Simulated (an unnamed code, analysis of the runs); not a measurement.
**Scatterers in a Ir chain started as a zigzag**

Wanted: T(E), conductance and thermopower of the chain with each of a few defects.

Calculated with the unnamed code; DFT LDA, plane waves, PAW; relaxation of a chain's period, in the first sound run; inputs show where later runs differ.

Report form: the programs' logs are mostly left out.

In doubt: warnings of the run leave room for a lower electronic state (step 2), so energies may not be the lowest and differences between runs may mislead.

### Step 1. Starting point

The cell holds 2 atoms: 2 Ir. Cell: a = 9.000 Å, b = 7.500 Å, c = 4.731 Å, α = 90.0°, β = 90.0°, γ = 90.0°. Vacuum lies along a and b. The structure's axis is c.

### Step 2. Relaxation of atoms and period

Band widths follow the bond lengths, so the chain is relaxed first. The atoms and the third cell vector are free; the box across stays fixed as vacuum. Moments are seeded so that a magnetic state can form if it lies lower. A Fermi-Dirac smearing is set since the result may be a metal. The pressure printed is a third of the stress's trace over the whole box, vacuum included; only the stress along the axis is relaxed.

input.yaml reads:

```yaml
crystal:
  lattice:
    - [9.0, 0.0, 0.0]
    - [0.0, 7.5, 0.0]
    - [0.0, 0.0, 4.7308332025]
  atoms:
    - { symbol: Ir, position: [0.430126982, 0.5, 0.0], spin: 1.0 }
    - { symbol: Ir, position: [0.569873018, 0.5, 0.5], spin: 1.0 }
magnetization:
  spin_polarized: true
kpoints:
  mp_grid: { grid: [1, 1, 17] }
scf:
  occupations: { method: fermi_dirac, width: 0.05 }
hamiltonian:
  xc: lda
relax:
  cell: { fix: [a, b, alpha, beta, gamma] }
  max_steps: 60
```

Launch:

```sh
> dft run input.yaml --threads 4 --pin off --max-ram 8192MiB --backend cpu --events-out ev --progress --plain --runs-dir out
```

Run time: 25 s. Hardware: 4 threads of Arm Neoverse V1, shared host; peak memory 0.56 GiB.

Step by step:

| step | energy less that of the first step (eV) | largest force component (eV/Å) | pressure (GPa) | volume (Å³) |
| --- | --- | --- | --- | --- |
| 1 | 0.0000 | 3.4286 | -3.77 | 319.33 |
| 2 | -1.4084 | 0.8304 | -3.23 | 311.86 |
| 3 | -2.1756 | 0.2514 | -1.78 | 296.46 |
| 4 | -2.5237 | 2.0261 | 0.07 | 280.93 |
| 5 | -2.8463 | 1.2947 | -0.67 | 265.33 |
| 6 | -2.8762 | 0.5163 | 0.10 | 267.44 |
| 7 | -2.8847 | 0.0375 | -0.04 | 265.98 |
| 8 | -2.8846 | 0.0215 | -0.03 | 265.56 |
| 9 | -2.8847 | 0.0019 | -0.05 | 265.87 |
| 10* | -2.8827 | 0.0021 | -0.05 | 265.87 |

Relaxation steps marked * repeat the geometry before them on a plane-wave basis chosen anew for their cell, so energy and pressure can jump there. Relaxation step 8 was tried and not accepted.

The run keeps the 8 symmetry operations that it works with, so distortions that break them were not tested.

```
cell as run  before  after   change
      c (Å)   4.731  3.939  -16.7 %
```

The atoms that moved most (Å, along periodic axes as changes of fractional coordinates times the final cell, across vacuum about the mean position):

```
atom      dx     dy     dz  length
 Ir1   0.097  0.000  0.000   0.097
 Ir2  -0.097  0.000  0.000   0.097
```

Final coordinates:

```
Ir
1.0
     9.00000    0.00000    0.00000
     0.00000    7.50000    0.00000
     0.00000    0.00000    3.93875
Ir
2
Cartesian
  3.9684 3.7500 0.0000
  5.0316 3.7500 1.9694
```

This step gave:

* energy at zero smearing: -23318.8707 eV
* total moment: 0.4067 μB
* absolute moment: 0.4147 μB
* cell length along the wire: 3.939 Å

Site moment by atom:

```csv
atom,site moment (μB)
Ir1,0.140
Ir2,0.140
```

The cell's length comes to 3.939 Å with an absolute moment of 0.41 μB a cell. That is -17 % against the start, more than a small adjustment.

The cell shrank by 16.7 % in its periodic edges. First to last step the energy falls by 2.883 eV, across changes of basis; the largest move, 0.10 Å, is that of Ir1 and 1 other atom alike.

### Step 3. Bands of the perfect wire

This step: DFT LDA, plane waves, PAW; channels and complex bands of a perfect chain (unnamed code).

At the relaxed period the Bloch states of the perfect chain are found at each energy: those that move forward count the open channels, and those that decay describe how a disturbance dies away inside the wire itself. An energy step of 0.035 eV is under the 0.039 eV that the program asks for its thermal average at 300 K.

input.yaml, the sections that differ from step 2:

```yaml
crystal:
  lattice:
    - [9.0, 0.0, 0.0]
    - [0.0, 7.5, 0.0]
    - [0.0, 0.0, 3.9387548979]
  atoms:
    - { symbol: Ir, position: [0.440937678, 0.5, 0.0], spin: 0.14 }
    - { symbol: Ir, position: [0.559062322, 0.5, 0.5], spin: 0.14 }
kpoints:
  mp_grid: { grid: [1, 1, 21] }
output:
  transmission:
    e_range: [-2, 2]
    de: 0.035
    kmesh: [1, 1]
    reduced_basis: true
    leads: [[0, 0]]
# magnetization, scf, hamiltonian: as in step 2
# relax: removed
```

It took 55 s on 4 threads; peak memory 0.61 GiB; 3.2 min of CPU time.

Numbers from this step:

```
energy at zero smearing                                   : -23318.8671 eV
total moment                                              : 0.4628 μB
absolute moment                                           : 0.4703 μB
channels at the energy nearest the Fermi level, spin up   : 2
channels at the energy nearest the Fermi level, spin down : 3
conductance of the lead as this run defines it            : 2.515 G₀
band gap                                                  : 0 eV
```

Table of open channels of the lead by energy, zero at the Fermi level:

```csv
energy (eV),spin up,spin down
-2.000,3,3
-1.790,4,3
-1.615,4,4
-1.405,3,3
-1.195,3,3
-0.985,3,3
-0.810,2,2
-0.600,3,2
-0.390,3,3
-0.215,3,3
-0.005,2,3
0.205,2,2
0.415,2,2
0.590,2,2
0.800,1,2
1.010,1,1
1.185,1,1
1.395,2,2
1.605,2,2
1.815,2,2
```

Spin up; the slowest values at each energy, most degenerate partners merged, listed up to 1.5 1/Å. Im kz of the slowest decaying states against energy, zero at the Fermi level:

```
energy (eV)  decay 1 (Å⁻¹)  decay 2 (Å⁻¹)  decay 3 (Å⁻¹)  decay 4 (Å⁻¹)
     -2.000         0.0860          0.328          0.933           1.19
     -1.790         0.0573          0.252          0.896           1.16
     -1.615          0.149          0.182          0.865           1.14
     -1.405          0.150          0.256          0.826           1.10
     -1.195          0.216          0.308          0.785           1.06
     -0.985          0.253          0.349          0.743           1.02
     -0.810         0.0366          0.270          0.378          0.706
     -0.600          0.279          0.412          0.660          0.934
     -0.390          0.287          0.448          0.613          0.872
     -0.215          0.297          0.487          0.571          0.804
     -0.005          0.217          0.310          0.517          0.625
      0.205          0.320          0.429          0.601           1.05
      0.415          0.326          0.457          0.580           1.03
      0.590          0.328          0.395          0.543          0.584
      0.800         0.0993          0.324          0.327          0.616
      1.010          0.213          0.248          0.322          0.652
      1.185          0.167          0.241          0.316          0.678
      1.395          0.252          0.313          0.705          0.807
      1.605          0.250          0.337          0.728          0.871
      1.815          0.237          0.374          0.748          0.842
```

Spin down; the slowest values at each energy, most degenerate partners merged, listed up to 1.5 1/Å. The Im kz of the slowest decaying states by energy, zero at the Fermi level:

| energy (eV) | decay 1 (Å⁻¹) | decay 2 (Å⁻¹) | decay 3 (Å⁻¹) | decay 4 (Å⁻¹) |
| --- | --- | --- | --- | --- |
| -2.000 | 0.152 | 0.360 | 0.940 | 1.20 |
| -1.790 | 0.0698 | 0.296 | 0.904 | 1.17 |
| -1.615 | 0.117 | 0.223 | 0.873 | 1.15 |
| -1.405 | 0.0929 | 0.218 | 0.835 | 1.11 |
| -1.195 | 0.186 | 0.279 | 0.795 | 1.08 |
| -0.985 | 0.239 | 0.324 | 0.753 | 1.04 |
| -0.810 | 0.0343 | 0.268 | 0.356 | 0.716 |
| -0.600 | 0.0266 | 0.289 | 0.390 | 0.671 |
| -0.390 | 0.299 | 0.423 | 0.625 | 0.902 |
| -0.215 | 0.304 | 0.454 | 0.584 | 0.845 |
| -0.005 | 0.312 | 0.512 | 0.534 | 0.749 |
| 0.205 | 0.130 | 0.320 | 0.479 | 0.607 |
| 0.415 | 0.326 | 0.388 | 0.582 | 1.03 |
| 0.590 | 0.329 | 0.415 | 0.569 | 1.00 |
| 0.800 | 0.328 | 0.341 | 0.522 | 0.588 |
| 1.010 | 0.171 | 0.265 | 0.324 | 0.604 |
| 1.185 | 0.188 | 0.223 | 0.317 | 0.654 |
| 1.395 | 0.245 | 0.310 | 0.684 | 0.727 |
| 1.605 | 0.248 | 0.322 | 0.710 | 0.790 |
| 1.815 | 0.240 | 0.358 | 0.731 | 0.842 |

Site moment by atom:

```
atom  site moment (μB)
 Ir1             0.159
 Ir2             0.159
```

By hand: the program gives 2.8865 × 10^14 S/m² over the cell's cross-section of 67.50 Å² = 6.750 × 10^-19 m², so one cell conducts 1.948 × 10^-4 S. Divided by G0 = 2e²/h = 7.748 × 10^-5 S this is 2.51 G0, a resistance of 5.13 kΩ.

At the computed energy nearest the Fermi level there are 2 spin-up and 3 spin-down channels, and the thermal average gives 2.51 G₀.

### Step 4. Transmission

This step: DFT LDA, plane waves, PAW; transmission of a junction in a chain (unnamed code).

System of this step: Ir chain started as a zigzag, abrupt collinear domain wall. The cell holds 16 atoms: 16 Ir. Its edges and angles: a = 9.000 Å, b = 7.500 Å, c = 31.510 Å, α = 90.0°, β = 90.0°, γ = 90.0°. Vacuum lies along a and b. The structure's axis is c.

The cell is now read as a scatterer between two semi-infinite leads, named by two sites one period apart. The scattering states in its self-consistent potential are matched to the leads' states at each energy. One point across is taken, as for a wire in vacuum.

input.yaml reads:

```yaml
crystal:
  lattice:
    - [9.0, 0.0, 0.0]
    - [0.0, 7.5, 0.0]
    - [0.0, 0.0, 31.5100391836]
  atoms:
    - { symbol: Ir, position: [0.440937678, 0.5, 0.0], spin: 0.14 }
    - { symbol: Ir, position: [0.559062322, 0.5, 0.0625], spin: 0.14 }
    - { symbol: Ir, position: [0.440937678, 0.5, 0.125], spin: 0.14 }
    - { symbol: Ir, position: [0.559062322, 0.5, 0.1875], spin: 0.14 }
    - { symbol: Ir, position: [0.440937678, 0.5, 0.25], spin: 0.14 }
    - { symbol: Ir, position: [0.559062322, 0.5, 0.3125], spin: 0.14 }
    - { symbol: Ir, position: [0.440937678, 0.5, 0.375], spin: 0.14 }
    - { symbol: Ir, position: [0.559062322, 0.5, 0.4375], spin: 0.14 }
    - { symbol: Ir, position: [0.440937678, 0.5, 0.5], spin: -0.14 }
    - { symbol: Ir, position: [0.559062322, 0.5, 0.5625], spin: -0.14 }
    - { symbol: Ir, position: [0.440937678, 0.5, 0.625], spin: -0.14 }
    - { symbol: Ir, position: [0.559062322, 0.5, 0.6875], spin: -0.14 }
    - { symbol: Ir, position: [0.440937678, 0.5, 0.75], spin: -0.14 }
    - { symbol: Ir, position: [0.559062322, 0.5, 0.8125], spin: -0.14 }
    - { symbol: Ir, position: [0.440937678, 0.5, 0.875], spin: -0.14 }
    - { symbol: Ir, position: [0.559062322, 0.5, 0.9375], spin: -0.14 }
magnetization:
  spin_polarized: true
kpoints:
  mp_grid: { grid: [1, 1, 4] }
scf:
  occupations: { method: fermi_dirac, width: 0.05 }
hamiltonian:
  xc: lda
output:
  transmission:
    e_range: [-2, 2]
    de: 0.035
    kmesh: [1, 1]
    reduced_basis: true
    leads: [[2, 4], [10, 12]]
  write_potential: true
  write_density: true
  volumetric_format: npy
```

Elapsed: 4.5 min, on 4 threads; peak memory 5.3 GiB; 17 min of CPU time.

This step gave:

```
energy at zero smearing                                       : -186550.9242 eV
absolute moment                                               : 2.675 μB
transmission at the energy nearest the Fermi level, spin up   : 2.000
transmission at the energy nearest the Fermi level, spin down : 2.000
step of the lead's Hamiltonian                                : 39.6 meV
conductance of the junction                                   : 2.020 G₀
```

Table of transmission by energy, zero at the Fermi level:

```
energy (eV)  spin up  spin down
     -2.000     3.00       3.00
     -1.790     2.00       2.00
     -1.650     3.92       3.92
     -1.615     3.89       3.89
     -1.405     2.77       2.76
     -1.195     3.00       3.00
     -0.985     2.67       2.67
     -0.810     2.00       2.00
     -0.600     2.00       2.00
     -0.390     3.00       3.00
     -0.320     3.00       3.00
     -0.215     2.99       2.99
     -0.005     2.00       2.00
      0.205     2.00       2.00
      0.415     2.00       2.00
      0.590     2.00       2.00
      0.800        1          1
      1.010        1          1
      1.185        1          1
      1.395     1.96       1.96
      1.605     2.00       2.00
      1.815     2.00       2.00
```

Table of open channels of the lead by energy, zero at the Fermi level:

```
energy (eV)  spin up  spin down
     -2.000        3          3
     -1.790        4          3
     -1.615        4          4
     -1.405        3          3
     -1.195        3          3
     -0.985        3          3
     -0.810        2          2
     -0.600        3          2
     -0.390        3          3
     -0.215        3          3
     -0.005        2          3
      0.205        2          2
      0.415        2          2
      0.590        2          2
      0.800        1          2
      1.010        1          1
      1.185        1          1
      1.395        2          2
      1.605        2          2
      1.815        2          2
```

Site moment by atom:

```csv
atom,site moment (μB)
Ir1,0.043
Ir2,0.111
Ir3,0.143
Ir4,0.150
Ir5,0.150
Ir6,0.143
Ir7,0.111
Ir8,0.043
Ir9,-0.043
Ir10,-0.111
Ir11,-0.143
Ir12,-0.150
Ir13,-0.150
Ir14,-0.143
Ir15,-0.111
Ir16,-0.043
```

By hand: the program gives 2.3191 × 10^14 S/m² over the cell's cross-section of 67.50 Å² = 6.750 × 10^-19 m², so one cell conducts 1.565 × 10^-4 S. Divided by G0 = 2e²/h = 7.748 × 10^-5 S this is 2.02 G0, a resistance of 6.39 kΩ.

The conductance is 2.02 G₀, with 2 spin-up and 3 spin-down channels open in the lead. The lead's Hamiltonian steps by 39.6 meV, which the program calls too much for a lead. The largest term of the program's error estimate is 8 %.

### Step 5. Landauer integrals

This step: Landauer integrals over the computed T(E), interpolated linearly between its energies (analysis of the runs above).

Conductance and thermopower are moments of T(E) over the thermal window; sliding the window along E stands for a gate that leaves T(E) rigid.

Numbers from this step:

```
conductance at 300 K, interpolated from T(E) : 2.025 G₀
thermopower at 300 K                         : 4.937 μV/K
Lorenz number over L0                        : 1.069
spin polarisation of the transmission        : 7.14e-5 %
```

T(E) held rigid; rough near sharp steps of T(E). Table of conductance at 300 K by shift of the leads' level:

shift of the leads' level (eV), conductance at 300 K (G₀) and a bar from the least value:
```
    -1.65       3.77 ##############################
    -1.55       2.67 ##################
    -1.40       2.61 #################
    -1.30       2.97 #####################
    -1.20       2.98 #####################
    -1.10       2.93 #####################
    -0.95       2.26 ##############
    -0.85       2.01 ###########
    -0.75       2.00 ###########
    -0.65       2.02 ###########
    -0.50       2.82 ####################
    -0.40       2.99 ######################
    -0.30       2.99 ######################
    -0.15       2.85 ####################
    -0.05       2.15 ############
     0.05       2.00 ###########
     0.15       2.00 ###########
     0.30       2.00 ###########
     0.40       2.00 ###########
     0.50       2.00 ###########
     0.65       1.97 ##########
     0.75       1.49 #####
     0.85       1.02 
     0.95       1.00 
     1.10       1.00 
     1.20       1.00 
     1.30       1.05 #
     1.40       1.68 #######
     1.55       2.00 ###########
     1.65       2.00 ###########
```

T(E) held rigid; rough near sharp steps of T(E). The thermopower at 300 K by shift of the leads' level:

```
shift of the leads' level (eV)  thermopower at 300 K (μV/K)
                          -1.6                         23.3
                          -1.4                        -18.7
                          -1.2                         1.06
                          -1.0                         18.0
                          -0.8                        0.331
                          -0.6                        -13.9
                          -0.4                       -0.948
                          -0.2                         3.34
                           0.0                         4.94
                           0.2                       8.4e-4
                           0.4                      0.00114
                           0.6                         1.19
                           0.8                         28.5
                           1.0                       0.0614
                           1.2                       -0.715
                           1.4                        -30.5
                           1.6                       -0.119
```

The two levels move by half the bias each and T(E) is held rigid. Current from the zero-bias T(E) against bias:

| bias (V) | current from the zero-bias T(E) (μA) |
| --- | --- |
| 0.000 | 0 |
| 0.100 | 15.8 |
| 0.200 | 32.5 |
| 0.300 | 50.8 |
| 0.400 | 69.8 |
| 0.500 | 89.1 |
| 0.600 | 108 |
| 0.700 | 128 |
| 0.800 | 147 |
| 0.900 | 166 |
| 1.000 | 185 |
| 1.100 | 203 |
| 1.200 | 220 |
| 1.300 | 236 |
| 1.400 | 251 |
| 1.500 | 265 |
| 1.600 | 278 |
| 1.700 | 290 |
| 1.800 | 302 |
| 1.900 | 314 |
| 2.000 | 327 |

By hand, Mott's formula: S = −(π²k²T/3e) d ln T/dE, and π²k²T/3e = 7.33 μV/K × eV at 300 K. The computed T is 4.00 at -0.075 eV and 4.00 at +0.065 eV (both spins added), so d ln T/dE ≈ 0.00130 per eV and S ≈ -0.00956 μV/K, against 4.94 from the integrals. The signs differ: ln T is not straight over the thermal window, so the sign is not firm.

The thermopower is 4.94 μV/K. The Lorenz ratio is 1.07, where the Wiedemann-Franz law gives 1. Moving the level by up to 0.1 eV either way gives 0.18 to 22 μV/K.

### Step 6. Transmission

This step: DFT LDA, plane waves, PAW; transmission of a junction in a chain; changed: scf.occupations.method = "methfessel_paxton", scf.occupations.width = 0.01, kpoints.mp_grid.grid = [1, 1, 2], basis.ecutrho_ratio = 9 (unnamed code).

The atoms of the transmission run (abrupt collinear domain wall) are kept and the input is varied, to see whether the result depends on it.

input.yaml: that of step 4 with these lines changed.

```diff
@@ -25,5 +25,5 @@
 kpoints:
-  mp_grid: { grid: [1, 1, 4] }
+  mp_grid: { grid: [1, 1, 2] }
 scf:
-  occupations: { method: fermi_dirac, width: 0.05 }
+  occupations: { method: methfessel_paxton, width: 0.01 }
 hamiltonian:
@@ -40 +40,3 @@
   volumetric_format: npy
+basis:
+  ecutrho_ratio: 9
```

It took 4.7 min on 4 threads; peak memory 6.5 GiB; 17 min of CPU time.

The run finished with changed settings (scf.occupations.method = "methfessel_paxton", scf.occupations.width = 0.01, kpoints.mp_grid.grid = [1, 1, 2] and basis.ecutrho_ratio = 9); it serves as a test.

The two runs compared:

```
                                                     quantity    this run   sound run  difference
                                 energy at zero smearing (eV)  -186550.94  -186550.92     -0.0168
                                         absolute moment (μB)      4.5621      2.6750        1.89
  transmission at the energy nearest the Fermi level, spin up      1.9944      1.9999    -0.00547
transmission at the energy nearest the Fermi level, spin down      1.9946      1.9999    -0.00522
                         step of the lead's Hamiltonian (meV)        64.2        39.6        24.6
                             conductance of the junction (G₀)      1.9535      2.0204     -0.0669
```

One result that differs is the absolute moment, 4.56 μB against 2.68 μB.

### Step 7. Results

| Property | Result |
| --- | --- |
| conductance of the perfect wire | 2.51 G₀ |
| conductance, abrupt collinear domain wall | 2.02 G₀ |
| thermopower, abrupt collinear domain wall | 4.94 μV/K |

What this shows: Summed over the computed window, 92 % of the lead's open channels pass the defect; the conductance at 300 K is 2.02 G₀. With abrupt collinear domain wall, 80 % of the conductance of that run's own lead (2.51 G₀) is left. Transport is coherent and elastic here: the atoms are frozen, so scattering by vibrations plays no part. Spin-orbit coupling is left out, which matters for the bands of heavy atoms. No search over magnetic orders was made; another may lie lower. In 2 runs the program finds the step of the lead's Hamiltonian too large, so longer leads may change the transmission.

[Logs are printed without paths, hosts, clocks, repeated set-up lines and the standing remarks that a program may print on its own settings, such as how far it seeks lower states.]

[Hosts, paths, dates, database ids (printed as entryN), source tags and the programs' standing remarks are cut or masked in the printed files.]
